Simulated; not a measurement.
**Te2Pd monolayer (2H): modes against uniaxial strain along the armchair direction, normal to a, with the width clamped**

Wanted: the shifts of the zone-centre modes of Te2Pd monolayer (2H) with strain.

Method: DFT LDA, scalar-relativistic, plane waves, PAW; PAW set soft_1.

## (1) Set-up

The cell holds 3 atoms: 1 Pd and 2 Te. Its edges and angles: a = 3.880 Å, b = 3.880 Å, c = 31.000 Å, α = 90.0°, β = 90.0°, γ = 120.0°. Vacuum lies along c. The height across the vacuum is the one that the program set for its solve, not the one typed.

## (2) A rough relaxation first

The start is far from rest, so a relaxation with loose tolerances brings it close first. The program lengthens the typed cell of 20.0 Å along the normal to 31.0 Å, as its cut-off of the electrostatics needs, and moves no atom.

input.yaml

```yaml
crystal:
  lattice:
    - [3.88, 0.0, 0.0]
    - [-1.94, 3.36018, 0.0]
    - [0.0, 0.0, 20.0]
  atoms:
    - { symbol: Pd, position: [0.333333, 0.666667, 0.5] }
    - { symbol: Te, position: [0.666667, 0.333333, 0.59] }
    - { symbol: Te, position: [0.666667, 0.333333, 0.41] }
  periodic: [true, true, false]
kpoints:
  mp_grid: { grid: [6, 6, 1] }
hamiltonian:
  xc: lda
  pseudopotentials: { kind: paw, paw: { folder: soft_1 }, xc_functional: pbe }
scf:
  occupations: { method: gaussian, width: 0.1 }
output:
  forces: true
  stress: true
  eigenvalues: true
relax:
  adjacent_minimum: "off"
  f_tol: 0.05
  max_steps: 80
  cell: { stress_2d_tol: 0.02 }
```

Launch:

```bash
$ dft run input.yaml --threads 4 --pin off --max-ram 16384MiB --backend cpu --events-out ev --progress --plain --runs-dir out
```

Numbers of over 12 decimals in the logs are rounded to 6 here.

The log of the run:

```text
[...]
F+E_penalty+E_count = -20499.28099988 eV   max|allowed force component| = 5.862e-4 eV/Å   (the final SCF, on the basis selected at the relaxed cell)
  cell:  # Å, volume = 376.5165 Å³
    - [3.744949, 0, 0]
    - [-1.872474, 3.243221, 0]
    - [0, 0, 31.0]
  atoms:
    - { symbol: Pd, position: [0.333333, 0.666667, 0.322581] }
    - { symbol: Te, position: [0.666667, 0.333333, 0.372811] }
    - { symbol: Te, position: [0.666667, 0.333333, 0.272350] }
[key lines of the parts left out:]
SCF converged after 7 iterations
Free energy (F): -20499.281000 eV
Fermi energy:    -4.551979 eV
P = ½ c Tr σ = 0.0011 N/m
```

Run time: 25 s. Hardware: 4 threads of Arm Neoverse V1, shared host; peak memory 0.66 GiB; 83 s of CPU time.

The steps of the relaxation:

| step | energy less that of the first step (eV) | largest force component (eV/Å) | volume (Å³) |
| --- | --- | --- | --- |
| 1 | 0.0000 | 2.0478 | 404.16 |
| 2 | -0.7100 | 0.9414 | 395.58 |
| 3 | -0.7465 | 0.9775 | 385.23 |
| 4 | -0.8290 | 0.0397 | 383.34 |
| 5 | -0.8308 | 0.0127 | 380.56 |
| 6 | -0.8319 | 0.0038 | 376.27 |
| 7 | -0.8318 | 0.0003 | 376.52 |
| 8* | -0.8303 | 0.0006 | 376.52 |

Relaxation steps marked * repeat the geometry before them on a plane-wave basis chosen anew for their cell, so energy and pressure can jump there.

The run keeps the 12 symmetry operations that it works with, so distortions that break them were not tested.

| cell as run | before | after | change |
| --- | --- | --- | --- |
| a (Å) | 3.880 | 3.745 | -3.5 % |
| b (Å) | 3.880 | 3.745 | -3.5 % |

The atoms that moved most (Å, along periodic axes as changes of fractional coordinates times the final cell, across vacuum about the mean position):

| atom | dx | dy | dz | length |
| --- | --- | --- | --- | --- |
| Te2 | 0.000 | 0.000 | -0.243 | 0.243 |
| Te3 | 0.000 | 0.000 | 0.243 | 0.243 |

Final coordinates:

```cif
data_structure
_symmetry_space_group_name_H-M 'P 1'
_symmetry_Int_Tables_number 1
_cell_length_a 3.7449
_cell_length_b 3.7449
_cell_length_c 31.0000
_cell_angle_alpha 90.000
_cell_angle_beta 90.000
_cell_angle_gamma 120.000
_cell_volume 376.52
loop_
_atom_site_label
_atom_site_type_symbol
_atom_site_fract_x
_atom_site_fract_y
_atom_site_fract_z
_atom_site_occupancy
Pd1 Pd 0.33333 0.66667 0.32258 1
Te2 Te 0.66667 0.33333 0.37281 1
Te3 Te 0.66667 0.33333 0.27235 1
```

This step gave:

| Item | Value |
| --- | --- |
| gap on the k-mesh | 0 eV |
| area per atom | 4.049 Å² |

The relaxation ends with a largest force component of 5.9e-4 eV/Å.

## (3) Relaxation

Harmonic phonons are second derivatives at a point where the forces vanish, and they are wanted at zero stress, so atoms and cell are relaxed first.

input.yaml

```yaml
crystal:
  lattice:
    - [3.7449485536, 0.0, 0.0]
    - [-1.8724742768, 3.2432205833, 0.0]
    - [0.0, 0.0, 31.0]
  atoms:
    - { symbol: Pd, position: [0.3333333333, 0.6666666667, 0.3225806452] }
    - { symbol: Te, position: [0.6666666667, 0.3333333333, 0.3728108061] }
    - { symbol: Te, position: [0.6666666667, 0.3333333333, 0.2723504842] }
  periodic: [true, true, false]
kpoints:
  mp_grid: { grid: [15, 15, 1] }
hamiltonian:
  xc: lda
  pseudopotentials: { kind: paw, paw: { folder: soft_1 }, xc_functional: pbe }
scf:
  occupations: { method: gaussian, width: 0.1 }
output:
  forces: true
  stress: true
  eigenvalues: true
  write_density: true
  write_potential: true
  elf: true
  volumetric_format: npy
relax:
  adjacent_minimum: "off"
  f_tol: 0.005
  max_steps: 80
  cell: { stress_2d_tol: 0.02 }
```

The log of the run:

```text
[...]
Crystal: 3 atoms, lattice volume = 376.517 Å³
Basis set: ecut = 420 eV, 7387 PW (Γ)
Bands: 30, of which v1, the nominal top of the filled ones, is band 25 counted from 1 (24 counted from 0)
Symmetry: 12 space group operations
[...]
k-points: 27 of 225 (time reversal used)
[...]
SCF iter   1: F=—  HF=-20502.278218 eV  |F-HF|=—  |Δ(HF+E_count)|=         —  Δρ=6.17e-2  dr2=2.22e1  ethr=3.10e-3  ⟨swp⟩=17.2  Hψ=6206  notcnv=0
[...]
SCF iter  11: F=-20499.280543 eV  HF=-20499.280543 eV  |F-HF|=2.26e-10  |Δ(HF+E_count)|=  1.53e-10  Δρ=3.53e-7  dr2=4.50e-10  ethr=1.89e-11  ⟨swp⟩=10.5  Hψ=6317  notcnv=0
SCF 1 converged in 11 iterations: F = -20499.280543 eV  dr2 = 4.50e-10
[...]
relax step   1: F+E_penalty+E_count = -20499.28054303 eV  Δ(F+E_penalty+E_count) = +0.000e0 eV  max|allowed force component| = 2.029e-2 eV/Å  Δτ_max = 0.0000 Å  P = -0.030 N/m  Ω = 376.517 Å³  fix = [c, alpha, beta]  reactions: c +0.000 N/m  (11 SCF iters, dr2 threshold 1.00e-7 eV, accepted)
Crystal: 3 atoms, lattice volume = 376.732 Å³
Basis set: ecut = 420 eV, 7399 PW (Γ)
[...]
SCF iter   6: F=-20499.280460 eV  HF=-20499.280460 eV  |F-HF|=3.68e-9  |Δ(HF+E_count)|=   3.76e-7  Δρ=4.96e-7  dr2=2.62e-9  ethr=5.15e-11  ⟨swp⟩=20.1  Hψ=8125  notcnv=0
SCF 2 converged in 6 iterations: F = -20499.280460 eV  dr2 = 2.62e-9
[...]
relax step   2: F+E_penalty+E_count = -20499.28045954 eV  Δ(F+E_penalty+E_count) = +8.349e-5 eV  max|allowed force component| = 3.550e-2 eV/Å  Δτ_max = 0.0061 Å  P = +0.131 N/m  Ω = 376.732 Å³  energy of the carried Pulay correction = -1.328e-5 eV  fix = [c, alpha, beta]  (6 SCF iters, dr2 threshold 2.57e-8 eV, rejected (line search))
Crystal: 3 atoms, lattice volume = 376.821 Å³
[...]
SCF iter   8: F=-20499.280580 eV  HF=-20499.280580 eV  |F-HF|=9.09e-11  |Δ(HF+E_count)|=  4.73e-11  Δρ=1.34e-8  dr2=1.06e-12  ethr=1.00e-12  ⟨swp⟩=12.5  Hψ=5981  notcnv=0
SCF 3 converged in 8 iterations: F = -20499.280580 eV  dr2 = 1.06e-12
relax step   3: F+E_penalty+E_count = -20499.28057984 eV  Δ(F+E_penalty+E_count) = -3.681e-5 eV  max|allowed force component| = 6.229e-4 eV/Å  Δτ_max = 0.0030 Å  P = +0.019 N/m  Ω = 376.821 Å³  energy of the carried Pulay correction = -1.881e-5 eV  fix = [c, alpha, beta]  reactions: c +0.000 N/m  (8 SCF iters, accepted)
[...]
SCF iter   7: F=-20499.280593 eV  HF=-20499.280593 eV  |F-HF|=4.38e-9  |Δ(HF+E_count)|=   6.64e-9  Δρ=1.80e-8  dr2=1.03e-12  ethr=1.00e-12  ⟨swp⟩=16.1  Hψ=6880  notcnv=0
SCF 4 converged in 7 iterations: F = -20499.280593 eV  dr2 = 1.03e-12
relax step   4: F+E_penalty+E_count = -20499.28059342 eV  Δ(F+E_penalty+E_count) = -1.359e-5 eV  max|allowed force component| = 6.205e-4 eV/Å  Δτ_max = 0.0000 Å  P = +0.019 N/m  Ω = 376.821 Å³  fix = [c, alpha, beta]  reactions: c +0.000 N/m  stress off target by 1.94e-2 N/m on what of the cell is left free  SCF on the basis re-selected at this cell (its energy is not comparable with the rows above)  (7 SCF iters)
basis re-selected at this cell: Δ(F+E_penalty+E_count) = -1.359e-5 eV, ΔP = +0.000 N/m vs the last step (what re-selecting the basis moved, of the pressure what is left beyond the Pulay correction that the steps carried, after the strain that the cell walked since its last selection, with what the two solves' SCF thresholds leave and, on support functions, any second-order correction that the steps lacked; it is no m [...]
WARN: The output density's exchange-correlation potential varies sharply where the density is thin. Do not read a vacuum level from v_tot or v_xc, or from such a field of the output density. On a cell that repeats whose density bears no net charge and no dipole along the vacuum's axis use v_es (v_loc + v_h of the components); under efield.dipole_correction with no amplitude use v_es + v_field, which holds any externa [...]
SCF converged after 7 iterations
Free energy (F): -20499.280593 eV
[...]
Internal energy: -20499.263790 eV  (E = F + TS)
E sigma→0 (E₀):  -20499.272192 eV
Entropy (-TS):   -0.016803 eV (-5.601 meV/atom)
Fermi energy:    -4.525222 eV
[...]
--- Forces (eV/Å), atoms counted from 1 ---
  atom   1  Pd     0.00000000     0.00000000     0.00000000
  atom   2  Te     0.00000000     0.00000000     0.00062051
  atom   3  Te     0.00000000     0.00000000    -0.00062051
  max |Σ_I F_I| component: 3.70e-17 eV/Å
--- 2D stress c σ (N/m, compression-positive) ---
        0.019427       0.000000       0.000000
       -0.000000       0.019427       0.000000
        0.000000       0.000000       0.000000
  P = ½ c Tr σ = 0.0194 N/m
--- Band table (eV; the first three rows and the last of 27) ---
  k-point 0: bands = [... 21 lower, -7.1728, -5.8404, -3.3162, -3.3162, -3.1580, -3.1580, -0.9750 (-0.9753°), -0.3751, ... 1 higher]
  k-point 1: bands = [... 21 lower, -7.1938, -5.7680, -3.6940, -3.4559, -3.4536, -3.1586, -0.8305 (-0.8309°), -0.3068, ... 1 higher]
  k-point 2: bands = [... 21 lower, -7.2685, -5.5983, -4.4593, -4.1038, -3.8117, -3.1609, -0.5988 (-0.5994°), -0.1175, ... 1 higher]
  k-point 26: bands = [... 21 lower, -7.8570, -7.7745, -7.5900, -5.8543, -4.9073, -3.0298, -0.5806, -0.3373, ... 1 higher]
  ° read free of the cell's end (the report's vacuum.weakly_bound_levels)
--- Relaxed structure (3 steps of the walk, 2 accepted, 1 SCFs on fresh bases) ---
[...]
cell:  # Å, volume = 376.8211 Å³
    - [3.746463, 0.0, 0.0]
    - [-1.873231, 3.244532, 0.0]
    - [0.0, 0.0, 31.0]
  atoms:
    - { symbol: Pd, position: [0.333333, 0.666667, 0.322581] }
    - { symbol: Te, position: [0.666667, 0.333333, 0.372714] }
    - { symbol: Te, position: [0.666667, 0.333333, 0.272447] }
```

Wall time 50 s (4 threads); peak memory 0.76 GiB; 3.2 min of CPU time.

Little changed from the start: no atom moved by 0.005 Å and no cell edge by 0.1 %.

This step gave:

```
area per atom : 4.052 Å²
```

ELF in the ac plane at fractional y = 0.333, with atoms of Te within 0.2 Å of it. It is the smooth field of the valence electrons, not physical close to the nuclei.

Values, 24 rows by 14 columns, each cell a mean:
```
0.00 0.00 0.00 0.00 0.00 0.00 0.00 0.00 0.00 0.00 0.00 0.00 0.00 0.00
0.00 0.00 0.00 0.00 0.00 0.00 0.00 0.00 0.00 0.00 0.00 0.00 0.00 0.00
0.00 0.00 0.00 0.00 0.00 0.00 0.00 0.00 0.00 0.00 0.00 0.00 0.00 0.00
0.00 0.00 0.00 0.00 0.00 0.00 0.00 0.00 0.00 0.00 0.00 0.00 0.00 0.00
0.00 0.00 0.00 0.00 0.00 0.00 0.00 0.00 0.00 0.00 0.00 0.00 0.00 0.00
0.00 0.00 0.00 0.00 0.00 0.00 0.00 0.00 0.00 0.00 0.00 0.00 0.00 0.00
0.00 0.00 0.00 0.00 0.00 0.00 0.00 0.00 0.00 0.00 0.00 0.00 0.00 0.00
0.00 0.00 0.00 0.00 0.00 0.00 0.00 0.00 0.00 0.00 0.00 0.00 0.00 0.00
0.00 0.00 0.00 0.00 0.00 0.00 0.00 0.00 0.00 0.00 0.00 0.00 0.00 0.00
0.00 0.00 0.00 0.00 0.00 0.00 0.00 0.00 0.00 0.00 0.00 0.00 0.00 0.00
0.00 0.00 0.00 0.00 0.00 0.00 0.00 0.00 0.00 0.00 0.00 0.00 0.00 0.00
0.00 0.00 0.00 0.00 0.00 0.00 0.00 0.00 0.00 0.00 0.00 0.00 0.00 0.00
0.01 0.00 0.00 0.00 0.01 0.01 0.02 0.03 0.04 0.05 0.05 0.04 0.03 0.02
0.15 0.06 0.03 0.04 0.11 0.25 0.40 0.49 0.55 0.57 0.57 0.52 0.44 0.32
0.51 0.27 0.14 0.20 0.42 0.60 0.59 0.50 0.37 0.33 0.34 0.45 0.56 0.61
0.39 0.29 0.23 0.26 0.35 0.43 0.43 0.36 0.27 0.23 0.24 0.32 0.41 0.45
0.28 0.25 0.25 0.26 0.27 0.32 0.36 0.37 0.35 0.33 0.34 0.36 0.37 0.34
0.53 0.33 0.19 0.26 0.46 0.57 0.49 0.34 0.17 0.12 0.14 0.27 0.44 0.55
0.30 0.12 0.05 0.09 0.22 0.44 0.60 0.66 0.68 0.68 0.68 0.67 0.63 0.53
0.03 0.01 0.01 0.01 0.02 0.04 0.08 0.12 0.15 0.17 0.16 0.14 0.10 0.06
0.00 0.00 0.00 0.00 0.00 0.00 0.00 0.00 0.00 0.00 0.00 0.00 0.00 0.00
0.00 0.00 0.00 0.00 0.00 0.00 0.00 0.00 0.00 0.00 0.00 0.00 0.00 0.00
0.00 0.00 0.00 0.00 0.00 0.00 0.00 0.00 0.00 0.00 0.00 0.00 0.00 0.00
0.00 0.00 0.00 0.00 0.00 0.00 0.00 0.00 0.00 0.00 0.00 0.00 0.00 0.00
```
Columns run along a (3.7 Å), rows up along c (31.0 Å). Atoms in or near the plane, at fractional coordinates: Te at (0.67, 0.37), Te at (0.67, 0.27).

Electrostatic potential energy in the ac plane at fractional y = 0.333, with atoms of Te within 0.2 Å of it. With pseudopotentials it is smooth inside the atoms' cores, unlike the true potential.

Ten even steps from '_' (-28 eV) to '@' (0 eV), each cell a mean:
```
@@@@@@@@@@@@@@@@@@@@@@@@@@@@
@@@@@@@@@@@@@@@@@@@@@@@@@@@@
@@@@@@@@@@@@@@@@@@@@@@@@@@@@
@@@@@@@@@@@@@@@@@@@@@@@@@@@@
@@@@@@@@@@@@@@@@@@@@@@@@@@@@
@@@@@@@@@@@@@@@@@@@@@@@@@@@@
@@@@@@@@@@@@@@@@@@@@@@@@@@@@
@@@@@@@@@@@@@@@@@@@@@@@@@@@@
@@@@@@@@@@@@@@@@@@@@@@@@@@@@
@@@@@@@@@@@@@@@@@@@@@@@@@@@@
@@@@@@@@@@@@@@@@@@@@@@@@@@@@
@@@@@@@@@@@@@@@@@@@@@@@@@@@@
@@@@@@@@@@@@@@@@@@@@@@@@@@@@
@@@@@@@@@@@@@@@@@@@@@@@@@@@@
%%@@@@@@%%##--::--====::::++
%%%%%%%%%%##==::--====::--++
%%######%%##**++======++**##
##%%@@@@%%**..__==**++..__==
@@@@@@@@@@@@%%%%########%%@@
@@@@@@@@@@@@@@@@@@@@@@@@@@@@
@@@@@@@@@@@@@@@@@@@@@@@@@@@@
@@@@@@@@@@@@@@@@@@@@@@@@@@@@
@@@@@@@@@@@@@@@@@@@@@@@@@@@@
@@@@@@@@@@@@@@@@@@@@@@@@@@@@
```
Columns run along a (3.7 Å; values clipped at the 3rd and 97th percentile), rows up along c (31.0 Å). Atoms in or near the plane, at fractional coordinates: Te at (0.67, 0.37), Te at (0.67, 0.27).

Valence density in the ac plane at fractional y = 0.333, with atoms of Te within 0.2 Å of it. It is the smooth field of the valence electrons, not physical close to the nuclei.

Values in e/Å³, 24 rows by 14 columns, each cell a mean:
```
 0  0  0  0  0  0  0  0  0  0  0  0  0  0
 0  0  0  0  0  0  0  0  0  0  0  0  0  0
 0  0  0  0  0  0  0  0  0  0  0  0  0  0
 0  0  0  0  0  0  0  0  0  0  0  0  0  0
 0  0  0  0  0  0  0  0  0  0  0  0  0  0
 0  0  0  0  0  0  0  0  0  0  0  0  0  0
 0  0  0  0  0  0  0  0  0  0  0  0  0  0
 0  0  0  0  0  0  0  0  0  0  0  0  0  0
 0  0  0  0  0  0  0  0  0  0  0  0  0  0
 0  0  0  0  0  0  0  0  0  0  0  0  0  0
 0  0  0  0  0  0  0  0  0  0  0  0  0  0
 0  0  0  0  0  0  0  0  0  0  0  0  0  0
 0  0  0  0  0  0  0  0  0  0  0  0  0  0
 0  0  0  0  0  0  0  0  0  0  0  0  0  0
 0  0  0  0  0  0  1  2  4  6  5  2  1  0
 0  0  0  0  0  0  1  1  4  5  5  2  1  0
 0  0  0  0  0  0  0  0  1  1  1  1  0  0
 0  0  0  0  0  0  1  3  7 10  9  4  1  1
 0  0  0  0  0  0  0  0  0  0  0  0  0  0
 0  0  0  0  0  0  0  0  0  0  0  0  0  0
 0  0  0  0  0  0  0  0  0  0  0  0  0  0
 0  0  0  0  0  0  0  0  0  0  0  0  0  0
 0  0  0  0  0  0  0  0  0  0  0  0  0  0
 0  0  0  0  0  0  0  0  0  0  0  0  0  0
```
Columns run along a (3.7 Å), rows up along c (31.0 Å). Atoms in or near the plane, at fractional coordinates: Te at (0.67, 0.37), Te at (0.67, 0.27).

[end of part 1 of 3]

[Logs are printed without paths, hosts, clocks, repeated set-up lines and the standing remarks that a program may print on its own settings, such as how far it seeks lower states.]

[Hosts, paths, dates, database ids (printed as entryN), source tags and the programs' standing remarks are cut or masked in the printed files.]
